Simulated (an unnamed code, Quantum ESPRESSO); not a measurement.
**SrO (001), rock salt: biaxial strain and the free axis**

A thin film takes the in-plane lattice of its substrate and is free along the normal. How do the free axis and the stress follow the misfit? The strained cell has c along the film normal; unstrained it is a = 3.6217 Å, b = 3.6217 Å, c = 5.1218 Å, α = 90.00°, β = 90.00°, γ = 90.00°, with 4 atoms.

Calculated with Quantum ESPRESSO 7.5, PBEsol, GBRV 1.5 ultrasoft potentials, cutoff 680 eV, Fermi–Dirac smearing 0.02 eV, k-mesh 8×8×6, no spin polarisation, no spin-orbit coupling.

Relaxed positions at 0 %:

```
atom       x       y       z
  Sr  0.0000  0.0000  0.0000
  Sr  0.5000  0.5000  0.5000
   O  0.0000  0.0000  0.5000
   O  0.5000  0.5000  0.0000
```

| ε∥ (%) | a (Å) | c (Å) | ε⊥ (%) | σ (GPa, tension positive) |
| --- | --- | --- | --- | --- |
| −3 | 3.5130 | 5.2094 | 1.710 | −7.69 |
| −1 | 3.5855 | 5.1498 | 0.546 | −2.23 |
| 0 | 3.6217 | 5.1218 | 0.000 | 0.00 |
| 1 | 3.6579 | 5.0953 | −0.518 | 1.94 |
| 2 | 3.6941 | 5.0701 | −1.009 | 3.62 |
| 3 | 3.7303 | 5.0461 | −1.478 | 5.08 |

**Question.** Fit both responses and give the free strain and the stress at −2 %, a row left out above.

Least squares with y = y0 + y1 ε + y2 ε² (ε in %) gives ε⊥ = 0.001 + (−0.5313) ε + (0.0128) ε² and σ = −0.01 + (2.121) ε + (−0.145) ε² GPa. The linear terms put the ratio of free to applied strain at −0.531 and the biaxial modulus at 212 GPa.

At −2 % the free strain comes out as 1.115 %. The run itself gives 1.113 %, so the estimate misses by 0.002 %; the fitted rows themselves lie up to 0.001 % off the law.

The stress comes out as −4.83 GPa. The run itself gives −4.78 GPa, so the estimate misses by 0.05 GPa; the fitted rows themselves lie up to 0.04 GPa off the law.

For a cubic crystal strained in (001), ε⊥/ε∥ = −R with R = 2C12/C11, the modulus is C11 + C12 − 2C12²/C11 = C11(1 + R/2 − R²/2), so C11 = 189 GPa and C12 = 50 GPa.

The negative ε² term means that the crystal stiffens in compression and softens in tension.

The same fit over all rows at other levels or in other programs gives the strain ratio = −0.532 with PBEsol (unnamed code).

Wall times in the study that this comes from, which may hold more runs than are used here (PBEsol, SrO), on shared hosts:

| program | run | atoms | k-mesh | cutoff | hardware | runs | wall time |
| --- | --- | --- | --- | --- | --- | --- | --- |
| unnamed code | cell relaxation | 2 | 9×9×9 | 600 eV | 4 threads of Arm Neoverse V2 | 1 | 1.9 s |
| unnamed code | cell relaxation and bands | 4 | 8×8×6 | 600 eV | 4 threads of Arm Neoverse V2 | 7 | 8.3 to 10 s each |

[Logs are printed without paths, hosts, clocks, repeated set-up lines and the standing remarks that a program may print on its own settings, such as how far it seeks lower states.]
